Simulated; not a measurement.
# CrTe2 monolayer (2H): phonon inputs changed

Which inputs matter for the phonons of CrTe2 monolayer (2H), and which break the run?

Program: an electronic-structure code. Level of theory: DFT PBEsol, scalar-relativistic, plane waves, PAW; PAW set soft_1. Results are calculated unless marked as measured.

## (1) The starting structure

The cell holds 3 atoms: 1 Cr and 2 Te. Cell: a = 3.414 Å, b = 3.414 Å, c = 31.000 Å, α = 90.0°, β = 90.0°, γ = 120.0°. It derives from CrTe2. Vacuum lies along c.

## (2) Modes at Γ

The cell comes from relaxations at this level that are not shown. The zone centre comes first: it holds the modes that light can see, as far as symmetry allows. The response to a homogeneous field gives the Born charges and the dielectric tensor, and its change with displacement the Raman tensors.

Contents of input.yaml:

```yaml
crystal:
  lattice:
    - [3.4144139457, 0.0, 0.0]
    - [-1.7072069728, 2.956969216, 0.0]
    - [0.0, 0.0, 31.0]
  atoms:
    - { symbol: Cr, position: [0.3333333333, 0.6666666667, 0.3225806452] }
    - { symbol: Te, position: [0.6666666667, 0.3333333333, 0.3773638956] }
    - { symbol: Te, position: [0.6666666667, 0.3333333333, 0.2677973947] }
  periodic: [true, true, false]
kpoints:
  mp_grid: { grid: [12, 12, 1] }
hamiltonian:
  xc: pbesol
  pseudopotentials: { kind: paw, paw: { folder: soft_1 }, xc_functional: pbe }
scf:
  occupations: { method: fixed }
output:
  eigenvalues: true
phonons:
  method: dfpt
  dielectric: true
  raman: true
```

Started as:

```sh
$ dft run input.yaml --threads 8 --pin off --max-ram 16384MiB --backend cpu --events-out ev --progress --plain --runs-dir out
```

Numbers of over 12 decimals in the logs are rounded to 6 here.

Output:

```text
Warning: phonons.dielectric: true without phonons.rigid_motions: the static dielectric tensor ε⁰ will be withheld (ε∞, Z* and the rows of modes are given); for a crystal or a slab, whose only rigid motions are the translations, set phonons.rigid_motions: translations
Warning: crystal.symmetry: narrowed to the stabiliser of the run's FFT grids — unitary ops 12 → 6. A phonons.method: dfpt run fills in the rows of the dynamical matrix that it does not solve by its symmetry operations, which is exact only for operations that map its FFT grids onto themselves: filled in by any other, the frequencies could depend on the order in which like atoms are typed, or, by more than the grids' own error, on where the crystal sits among the grids' points. Excluded: 6 operations. The run can therefore solve more perturbations, solve them on more k-points, or both, and cost more. [rest of the remark cut]
Engine: dft, aarch64-unknown-linux-gnu
Pseudopotentials: kind: paw
Pseudopotential: Cr, paw, valence charge 14, recommended cutoff 420 eV (normal), soft_1/Cr.paw
Pseudopotential: Te, paw, valence charge 16, recommended cutoff 420 eV (normal), soft_1/Te.paw
Functional definition: PBEsol
  exchange = pbesol_x
  correlation = pbesol_c
Crystal: 3 atoms, lattice volume = 312.986 Å³
Basis set: ecut = 420 eV, 6115 PW (Γ), exchange–correlation on 48×48×432 points (8 copies of the dense FFT grid, shifted against one another)
Bands: 28, of which v1, the nominal top of the filled ones, is band 23 counted from 1 (22 counted from 0)
Symmetry: 12 space group operations
k-points: 43 of 144 (irreducible under 2 space group operations, time reversal used)
Non-local potential: Cr, projectors of the file, l = 0: 3, l = 1: 2, l = 2: 3, l = 3: 1
Non-local potential: Te, projectors of the file, l = 0: 2, l = 1: 2, l = 2: 2, l = 3: 1
PAW form: soft (Blöchl's): semilocal exchange-correlation on the pseudo side does not see the compensation charge
PAW frozen core: Cr, regenerated for the run's functional, and the local potential with it (the file was generated under x = pbe(κ = 0.804, μ = 0.219515), c = pbe(β = 0.066725))
PAW frozen core: Te, regenerated for the run's functional, and the local potential with it (the file was generated under x = pbe(κ = 0.804, μ = 0.219515), c = pbe(β = 0.066725))
PAW one-centre angular grid: Cr, 590 points (default); XC on 64 Gauss nodes
PAW one-centre angular grid: Te, 590 points (default); XC on 64 Gauss nodes
Initial density: superposition of atomic densities (neutral atoms: chi_scale 0, normalization atom)
Initial wavefunctions: pseudopotential atomic-orbital guess
Functional: x = pbesol(κ = 0.804, μ = 0.123457), c = pbesol(β = 0.046)
SCF iter   1: F=—  HF=-17154.536243 eV  |F-HF|=—  |Δ(HF+E_count)|=         —  Δρ=6.27e-2  dr2=1.37e1  ethr=3.10e-3  ⟨swp⟩=6.9  Hψ=5920  notcnv=0  defer=119
preconditioner: auto → Resta (q_TF=auto, 1.982 Å⁻¹)  ε∞=2.4  [insulator: Δε(μ)=0.738 eV  Ē_g=7.584 eV  n_scr=18 (ndim 8)  ℏωp=8.9 eV  f_vac=0.750  ε∞_Penn≈2.4  vacuum switching on, ρ_ref=4.2e-3 e/Å³]
SCF iter   2: F=—  HF=-17164.478012 eV  |F-HF|=—  |Δ(HF+E_count)|=    9.94e0  Δρ=1.94e-1  dr2=1.76e2  ethr=3.10e-3  ⟨swp⟩=5.8  Hψ=4061  notcnv=0  defer=114  recentre
SCF iter   3: F=—  HF=-17153.174155 eV  |F-HF|=—  |Δ(HF+E_count)|=    1.13e1  Δρ=3.43e-2  dr2=3.97e0  ethr=3.10e-3  ⟨swp⟩=5.8  Hψ=3695  notcnv=0  defer=113
SCF iter   4: F=—  HF=-17152.655434 eV  |F-HF|=—  |Δ(HF+E_count)|=   5.19e-1  Δρ=6.28e-3  dr2=1.83e-1  ethr=3.10e-3  ⟨swp⟩=3.7  Hψ=3109  notcnv=0  defer=74
SCF iter   5: F=—  HF=-17152.631795 eV  |F-HF|=—  |Δ(HF+E_count)|=   2.36e-2  Δρ=2.49e-3  dr2=2.23e-2  ethr=3.99e-4  ⟨swp⟩=3.3  Hψ=2084  notcnv=0  defer=126
SCF iter   6: F=—  HF=-17152.628942 eV  |F-HF|=—  |Δ(HF+E_count)|=   2.85e-3  Δρ=4.84e-4  dr2=6.39e-4  ethr=4.85e-5  ⟨swp⟩=3.8  Hψ=1867  notcnv=0  defer=128
SCF iter   7: F=—  HF=-17152.628775 eV  |F-HF|=—  |Δ(HF+E_count)|=   1.67e-4  Δρ=1.44e-4  dr2=3.90e-5  ethr=1.39e-6  ⟨swp⟩=3.9  Hψ=2781  notcnv=0  defer=129
SCF iter   8: F=—  HF=-17152.628788 eV  |F-HF|=—  |Δ(HF+E_count)|=   1.23e-5  Δρ=9.22e-5  dr2=2.82e-5  ethr=8.49e-8  ⟨swp⟩=3.1  Hψ=2519  notcnv=0  defer=129
SCF iter   9: F=—  HF=-17152.628786 eV  |F-HF|=—  |Δ(HF+E_count)|=   1.44e-6  Δρ=3.56e-5  dr2=4.51e-6  ethr=6.12e-8  ⟨swp⟩=3.1  Hψ=1885  notcnv=0  defer=126
SCF iter  10: F=—  HF=-17152.628774 eV  |F-HF|=—  |Δ(HF+E_count)|=   1.21e-5  Δρ=4.59e-6  dr2=1.43e-7  ethr=9.79e-9  ⟨swp⟩=3.7  Hψ=2460  notcnv=0  defer=125
[...]
SCF iter  12: F=—  HF=-17152.628774 eV  |F-HF|=—  |Δ(HF+E_count)|=   7.83e-9  Δρ=9.28e-7  dr2=3.11e-9  ethr=2.14e-10  ⟨swp⟩=2.2  Hψ=1447  notcnv=0  defer=122
SCF iter  13: F=-17152.628774 eV  HF=-17152.628774 eV  |F-HF|=2.00e-10  |Δ(HF+E_count)|=   2.78e-9  Δρ=1.53e-7  dr2=8.92e-11  ethr=1.00e-12  ⟨swp⟩=27.6  Hψ=14988  notcnv=0
SCF 1 converged in 13 iterations: F = -17152.628774 eV  dr2 = 8.92e-11
  greatest PAW one-centre occupation: 1.000 electrons in one spin orbital (limit 2), on the Cr atom at site 0 (counted from 0), in its partial waves of l = 0
DFPT response loops at Γ: preconditioner auto → none (the input reference at scf.mixing.eps_inf says where Resta's filter doesn't serve); β = 0.50; Broyden in place of MSR1
── the response to a field inside a basis, on 18×18×2 k-points: an SCF that follows is theirs, and a resumed run solves both again ──
Bands: 24, of which v1, the nominal top of the filled ones, is band 23 counted from 1 (22 counted from 0)
k-points: 171
Initial density: handed on by an earlier stage of this run
Initial wavefunctions: pseudopotential atomic-orbital guess (no wavefunctions were taken with the density)
Eigensolver: Dense (171 Hₖ)
SCF iter   1: F=—  HF=-17152.609560 eV  |F-HF|=—  |Δ(HF+E_count)|=         —  Δρ=6.61e-5  dr2=5.59e-6  ethr=1.00e-1
preconditioner: auto → Resta (q_TF=auto, 1.982 Å⁻¹)  ε∞=3.7  [insulator: Δε(μ)=0.599 eV  Ē_g=5.455 eV  n_scr=18 (ndim 8)  ℏωp=8.9 eV  f_vac=0.755  ε∞_Penn≈3.7  vacuum switching on, ρ_ref=2.2e-3 e/Å³]
SCF iter   2: F=—  HF=-17152.609562 eV  |F-HF|=—  |Δ(HF+E_count)|=   2.15e-6  Δρ=3.55e-5  dr2=1.51e-6  ethr=1.22e-8
SCF iter   3: F=—  HF=-17152.609563 eV  |F-HF|=—  |Δ(HF+E_count)|=   9.33e-7  Δρ=1.36e-5  dr2=9.10e-7  ethr=3.29e-9
SCF iter   4: F=—  HF=-17152.609563 eV  |F-HF|=—  |Δ(HF+E_count)|=   3.60e-7  Δρ=3.29e-5  dr2=5.26e-6  ethr=1.98e-9  recentre
SCF iter   5: F=—  HF=-17152.609563 eV  |F-HF|=—  |Δ(HF+E_count)|=   3.79e-7  Δρ=1.86e-6  dr2=1.64e-8  ethr=1.98e-9
SCF iter   6: F=—  HF=-17152.609563 eV  |F-HF|=—  |Δ(HF+E_count)|=   2.63e-8  Δρ=3.28e-7  dr2=7.15e-10  ethr=3.56e-11
SCF iter   7: F=—  HF=-17152.609563 eV  |F-HF|=—  |Δ(HF+E_count)|=  8.99e-10  Δρ=1.69e-7  dr2=1.55e-10  ethr=1.55e-12
SCF iter   8: F=-17152.609563 eV  HF=-17152.609563 eV  |F-HF|=9.09e-11  |Δ(HF+E_count)|=  3.78e-10  Δρ=9.83e-8  dr2=1.61e-11  ethr=1.00e-12
SCF 1 converged in 8 iterations: F = -17152.609563 eV  dr2 = 1.61e-11
DFPT response loops at Γ: mixed as the last ones told, above
DFPT response loops at Γ: mixed as the last ones told, above
SCF converged after 13 iterations
Free energy (F): -17152.628774 eV
Harris-Foulkes:  -17152.628774 eV  (|F-HF|=2.00e-10)
Internal energy: -17152.628774 eV  (E = F + TS)
E sigma→0 (E₀):  -17152.628774 eV
Fermi energy:    -4.859262 eV
--- Per-component energies (eV) ---
  E_band       = -1430.129541
  E_kinetic    = 652.509002
  E_local      = -118529.160807  (includes V_loc(G=0)·N_el)
  E_nonlocal   = 182.490322
  E_hartree    = 58841.116252
  E_xc         = -359.239149
  E_vxc        = -352.327064  (∫ρ·V_xc dr)
  E_paw        = -10380.283134  (= ΣΔE_a)
  E_vpaw       = -1065.874371  (= ΣTr[D̂ρ^β])
  E_aug_tail   = 0.000992  (compensation charges beyond the density's cutoff)
  E_ewald      = 52439.028127
  E_core_change = 0.909622  (= ΣΔE_core)
  E_smearing   = -0.000000  (= −TS)
  E_closure    = 0.000000  (closes the sum)
  Σ components = -17152.628774   (vs F -17152.628774, Δ=0.00e0)
--- Band table (eV; the first three rows and the last of 43) ---
  k-point 0: bands = [... 19 lower, -6.0943, -5.4928, -5.4928, -5.2130, -1.4764 (-1.4763°), -1.4764 (-1.4763°), -1.4566, -1.4566, ... 1 higher]
  k-point 1: bands = [... 19 lower, -6.0468, -5.5871, -5.5164, -5.2165, -2.1125, -2.0514, -1.7208 (-1.7208°), -1.5040, ... 1 higher]
  k-point 2: bands = [... 19 lower, -5.9124, -5.8331, -5.7235, -5.2668, -3.1392, -2.9267, -2.3183, -1.5727, ... 1 higher]
  k-point 42: bands = [... 19 lower, -7.8105, -7.6759, -6.0819, -5.0751, -4.0103, -3.7827, -3.4024, -2.0077, ... 1 higher]
  ° read free of the cell's end (the report's vacuum.weakly_bound_levels)
--- Phonons (Γ-DFPT): 6 representative perturbations + reference, on 43 of 144 k-points (Σ response iterations 25) ---
  ASR residual: 1.439e-4 → 0.000e0 eV/Å²; symmetrization residual: 1.558e-5 eV/Å²
  The last average, over the group as it would stand without the narrowing to the FFT grids, took up to 1.673e-6 eV/Å² of the zone centre's force constants
  ASR residual per site (eV/Å²): 1.36e-4 1.44e-4 1.43e-4
  Γ frequencies (cm⁻¹): 0.00 0.00 0.00 107.64 107.64 166.92 275.34 275.34 346.10
  ε∞ (high-frequency dielectric tensor):
        6.723768     0.000000     0.000000
        0.000000     6.723768     0.000000
        0.000000     0.000000     1.198892
  α∞ (the layer's polarisability for a field applied outside it; Å, Gaussian; ε∞ is over the cell's 31.000 Å):
       14.119973     0.000000     0.000000
        0.000000    14.119973     0.000000
        0.000000     0.000000     0.490647
  ε⁰ (static dielectric tensor): not given — the deck does not say what the cell's rigid motions are, and on a molecule in a box or a wire the rigid rotations would enter the sum over the modes at Γ. For a crystal or a slab, whose only rigid motions are the translations, set phonons.rigid_motions: translations.
  Born effective charges Z* (e; rows j = field, columns β = displacement):
    site 0:
        -4.21308   -0.00000    0.00000
        -0.00000   -4.21308    0.00000
         0.00000    0.00000   -0.15516
    site 1:
         2.10654    0.00000   -0.00000
         0.00000    2.10654   -0.00000
        -0.00000   -0.00000    0.07758
    site 2:
         2.10654    0.00000    0.00000
         0.00000    2.10654    0.00000
         0.00000    0.00000    0.07758
  Z* charge neutrality: 2.362e-3 e pre-enforcement
  solved inside a basis spanned on kpoints, on 18×18×2 k-points transformed towards the longest dipole: ε∞ is read to err by 2.6e-2, Z* by 1.8e-2 e (field_mesh: kpoints solves on kpoints); Z* is corrected for what the basis lacks
  Raman tensors (in the event stream and the table raman_tensors.tsv): an entry may err by 2.4e0 Å², one of the second-order susceptibility by 4.7e0 pm/V (basis, points and sum rule); their sum over the sites missed zero by 9.914e-4 Å² ahead of its enforcement
  optical modes at Γ without the LO–TO term, one row a degenerate level:
      ω (cm⁻¹)  modes    IR ((D/Å)²/amu)  static Raman (Å⁴/amu)  depolarisation
        107.64      2             0.0000                 0.2107           0.750
        166.92      1             0.0000               548.7318           0.119
        275.34      2            18.9608               194.0762           0.750
        346.10      1             0.0129                 0.0000               —
```

The job ended after 13 min (8 threads of Arm Neoverse V1, shared host; peak memory 4.1 GiB; 1.6 h of CPU time).

In the SCF lines HF is the Harris–Foulkes energy and dr2 the Hartree energy of the density residual, in eV; the loop may stop once dr2 is under the threshold and the program's other checks hold. Hψ counts applications of the Hamiltonian.

This step gave:

```
gap on the k-mesh                                       : 0.5877 eV
sum-rule residual before enforcement                    : 1.44e-4 eV/Å²
miss of the charge sum rule                             : 0.002362 e
estimated error of the dielectric tensor                : 0.02577
estimated error of the Born charges                     : 0.01849 e
point group                                             : -6m2
area per atom                                           : 3.365 Å²
highest optical mode at the zone centre (no LO-TO term) : 346.1 cm⁻¹
lowest optical zone-centre mode                         : 107.6 cm⁻¹
largest Born charge (third of the trace)                : -2.860 e
```

Without the LO-TO term. Patterns of degenerate modes are one choice out of their space. The modes at Γ (shares of kinetic energy by element, %):

| mode | frequency (cm⁻¹) | symmetry | Cr % | Te % |
| --- | --- | --- | --- | --- |
| 1 | 0.0 | acoustic | 17 | 83 |
| 2 | 0.0 | acoustic | 17 | 83 |
| 3 | 0.0 | acoustic | 17 | 83 |
| 4 | 107.6 | E'' | 0 | 100 |
| 5 | 107.6 | E'' | 0 | 100 |
| 6 | 166.9 | A1' | 0 | 100 |
| 7 | 275.3 | E' | 83 | 17 |
| 8 | 275.3 | E' | 83 | 17 |
| 9 | 346.1 | A2'' | 83 | 17 |

Displacements in mode 5 (107.6 cm⁻¹), the largest set to 1:
```
Cr1  0.00  0.00  0.00
Te2 -0.61 -1.00  0.00
Te3  0.61  1.00  0.00
```

Displacements in mode 9 (346.1 cm⁻¹), the largest set to 1:
```
Cr1  0.00  0.00  1.00
Te2  0.00  0.00 -0.20
Te3  0.00  0.00 -0.20
```

Before it was imposed, the acoustic sum rule was missed by 1.4e-4 eV/Å² and the charge sum rule by 0.0024 e. Small misses are needed for a sound result but don't prove that mesh and cutoff are converged. The lowest optical mode is real, 108 cm⁻¹.

## (3) The dispersion

Stability and thermal properties need the whole zone. Linear response on a 6×6×1 q mesh gives force constants as far as a supercell of that size would, and the tensors from the zone-centre run are typed in so that the long-range dipole term is interpolated apart.

input.yaml, the sections that differ from step 2:

```yaml
phonons:
  method: dfpt
  qmesh: [6, 6, 1]
  temperatures: { t_max: 1000, t_step: 50 }
  qpath:
    path:
      - [0.0, 0.0, 0.0]
      - [0.5, 0.0, 0.0]
      - [0.33333333, 0.33333333, 0.0]
      - [0.0, 0.0, 0.0]
    npoints: 10
  isolated: true
  non_analytic_term:
    high_frequency_dielectric_tensor: [[6.7238, 0.0, 0.0], [0.0, 6.7238, 0.0], [0.0, 0.0, 1.1989]]
    born_effective_charges:
      - { species: Cr, tensor: [[-4.2131, 0.0, 0.0], [0.0, -4.2131, 0.0], [0.0, 0.0, -0.1552]] }
      - { species: Te, tensor: [[2.1065, 0.0, 0.0], [0.0, 2.1065, 0.0], [0.0, 0.0, 0.0776]] }
      - { species: Te, tensor: [[2.1065, 0.0, 0.0], [0.0, 2.1065, 0.0], [0.0, 0.0, 0.0776]] }
    source: "zone-centre run at this cell"
# crystal, kpoints, hamiltonian, scf, output: as in step 2
```

Output:

```text
Warning: phonons: the dynamical matrix that this run interpolates holds no multipole term above the dipole-dipole one, and a site of this crystal is no centre of inversion, so its interpolated transverse optical and acoustic branches and sound speeds can stay off near Gamma, and the density of states and the thermodynamics with them. What a run solves at a wave vector of phonons.qpoints, Gamma apart, where the deck admits one, is free of this, and under fd what a larger phonons.supercell samples
[...]
Crystal: 3 atoms, lattice volume = 312.986 Å³
Basis set: ecut = 420 eV, 6115 PW (Γ), exchange–correlation on 48×48×432 points (8 copies of the dense FFT grid, shifted against one another)
Bands: 28, of which v1, the nominal top of the filled ones, is band 23 counted from 1 (22 counted from 0)
Symmetry: 12 space group operations
k-points: 19 of 144 (irreducible under 6 space group operations, time reversal used)
[...]
SCF iter   1: F=—  HF=-17154.536599 eV  |F-HF|=—  |Δ(HF+E_count)|=         —  Δρ=6.27e-2  dr2=1.37e1  ethr=3.10e-3  ⟨swp⟩=7.0  Hψ=2609  notcnv=0  defer=53
[...]
SCF iter  15: F=-17152.628774 eV  HF=-17152.628774 eV  |F-HF|=2.91e-11  |Δ(HF+E_count)|=  4.73e-11  Δρ=1.20e-8  dr2=4.52e-13  ethr=1.00e-12  ⟨swp⟩=26.9  Hψ=5120  notcnv=0
SCF 1 converged in 15 iterations: F = -17152.628774 eV  dr2 = 4.52e-13
[...]
NSCF: frozen V_eff on 19 k-points
[...]
DFPT response loops at q = (0, 0, 0) (fractional): preconditioner auto → none (the input reference at scf.mixing.eps_inf says where Resta's filter doesn't serve); β = 0.50; Broyden in place of MSR1
[...]
SCF converged after 15 iterations
Free energy (F): -17152.628774 eV
[...]
Internal energy: -17152.628774 eV  (E = F + TS)
E sigma→0 (E₀):  -17152.628774 eV
Fermi energy:    -4.859249 eV
[...]
--- Band table (eV; the first three rows and the last of 19) ---
  k-point 0: bands = [... 19 lower, -6.0943, -5.4928, -5.4928, -5.2130, -1.4763 (-1.4763°), -1.4763 (-1.4763°), -1.4565, -1.4565, ... 1 higher]
  k-point 1: bands = [... 19 lower, -6.0468, -5.5871, -5.5164, -5.2165, -2.1125, -2.0514, -1.7207 (-1.7207°), -1.5040, ... 1 higher]
  k-point 2: bands = [... 19 lower, -5.9124, -5.8331, -5.7235, -5.2668, -3.1391, -2.9267, -2.3183, -1.5726, ... 1 higher]
  k-point 18: bands = [... 19 lower, -8.3475, -7.7632, -6.1795, -4.8592, -4.2715, -3.5978, -3.2808, -1.6354, ... 1 higher]
  ° read free of the cell's end (the report's vacuum.weakly_bound_levels)
--- Phonons (Γ-DFPT): 6 representative perturbations + reference (Σ response iterations 25) ---
  ASR residual: 5.023e-5 → 0.000e0 eV/Å²; symmetrization residual: 1.923e-5 eV/Å²
[...]
ASR residual per site (eV/Å²): 5.02e-5 3.71e-5 4.23e-5
  Γ frequencies (cm⁻¹): 0.00 0.00 0.00 107.64 107.64 166.92 275.34 275.34 346.10
--- Phonons (arbitrary-q DFPT): 7 irreducible q on the 6×6×1 mesh ---
  q = [0.0000, 0.0000, 0.0000] (star 1, of the zone-centre solve; hermiticity 2.02e-6, symmetrization 6.02e-11, taken by the last average 1.36e-7): -0.00 -0.00 -0.00 107.64 107.64 166.92 275.34 275.34 346.10
  q = [0.0000, 0.1667, 0.0000] (star 6, 9 solved perturbations on 78 of 144 k-point pairs; hermiticity 1.91e-6, symmetrization 1.41e-10, taken by the last average 4.96e-7): 29.42 42.23 71.51 112.02 126.47 159.82 276.60 289.69 335.50
[...]
q = [0.1667, 0.1667, 0.0000] (star 6, 6 solved perturbations in 666 linear systems a pass and spin channel, the states on 144 of 144 k-point pairs; hermiticity 1.68e-6, symmetrization 9.11e-11, taken by the last average 2.55e-7): 64.27 73.36 95.29 121.47 140.33 151.97 267.70 292.17 322.06
[...]
sum rule: each row above includes the acoustic sum rule's correction from the zone centre's row sums; it moved no ω² by more than (0.51 cm⁻¹)²
  mesh force constants: q→R imaginary residual 9.61e-19; ASR residual 5.023e-5 → 0.000e0 eV/Å²; symmetrization residual 1.066e-14 eV/Å²
  interpolated dispersion: 31 rows × 9 modes
  density of states and harmonic sums: on the 24×24×1 q-mesh, interpolated from the force constants of a 6×6×1 supercell (with the dipole–dipole term of supplied tensors)
  largest difference from the sums on the solved wave vectors: F 2.86e-2 eV, S 3.53e-5 and C_V 6.73e-6 eV/K
  zero-point energy: 0.095029 eV/cell   skipped modes (ω ≤ 0): 3   left out of the sums: 5.79e-4 of the cell's modes: C_V's classical limit lies that fraction below 3 k_B per atom; for a crystal, a wire or a layer, F and S can be off by more, and a phonons.interpolated_qmesh denser along its periods is the remedy for the sampling
```

Elapsed: 11 min, on 8 threads; peak memory 3.2 GiB; 88 min of CPU time.

Numbers from this step:

| Item | Value |
| --- | --- |
| sum-rule residual before enforcement | 5.02e-5 eV/Å² |
| lowest frequency on the path | 0 cm⁻¹ |
| highest frequency on the path or at a solved wavevector | 346.1 cm⁻¹ |
| mean frequency | 170.4 cm⁻¹ |
| lowest mode on the q mesh (acoustic modes at Γ apart) | 29.42 cm⁻¹ |
| zero-point energy per atom | 31.68 meV |
| heat capacity at 300 K | 23.28 J/(mol atoms K) |
| vibrational entropy at 300 K | 35.00 J/(mol atoms K) |
| edges of the widest gap between branches, on path and mesh | 166.9, 252.4 cm⁻¹ |

Frequencies (cm⁻¹) solved at each irreducible wavevector; negative means imaginary. Frequencies by wavevector, by row:

| q in reciprocal lattice units | star | mode 1 | mode 2 | mode 3 | mode 4 | mode 5 | mode 6 | mode 7 | mode 8 | mode 9 |
| --- | --- | --- | --- | --- | --- | --- | --- | --- | --- | --- |
| 0 0 0 | 1 | 0 | 0 | 0 | 107.6 | 107.6 | 166.9 | 275.3 | 275.3 | 346.1 |
| 0 0.1667 0 | 6 | 29.4 | 42.2 | 71.5 | 112 | 126.5 | 159.8 | 276.6 | 289.7 | 335.5 |
| 0 0.3333 0 | 6 | 71.4 | 79.5 | 108.9 | 120.1 | 144.5 | 153 | 272.6 | 283.7 | 317.7 |
| 0 -0.5 0 | 3 | 81.2 | 105.8 | 107.5 | 123.7 | 145.5 | 159.7 | 268.4 | 281.7 | 307.9 |
| 0.1667 0.1667 0 | 6 | 64.3 | 73.4 | 95.3 | 121.5 | 140.3 | 152 | 267.7 | 292.2 | 322.1 |
| 0.1667 0.3333 0 | 12 | 79.8 | 98.8 | 102.5 | 132.2 | 144 | 153.5 | 258.3 | 294.6 | 307 |
| 0.3333 0.3333 0 | 2 | 56.4 | 108.5 | 119 | 136.1 | 144.4 | 145.3 | 252.4 | 300.7 | 301 |

Symmetry leaves 7 wavevectors to solve. The lowest mode among them, the acoustic zeros apart, lies at q = (0, 0.167, 0) and is real, 29.4 cm⁻¹.

(Continued in part 2 of 2.)

[Logs are printed without paths, hosts, clocks, repeated set-up lines and the standing remarks that a program may print on its own settings, such as how far it seeks lower states.]

[Hosts, paths, dates, database ids (printed as entryN), source tags and the programs' standing remarks are cut or masked in the printed files.]
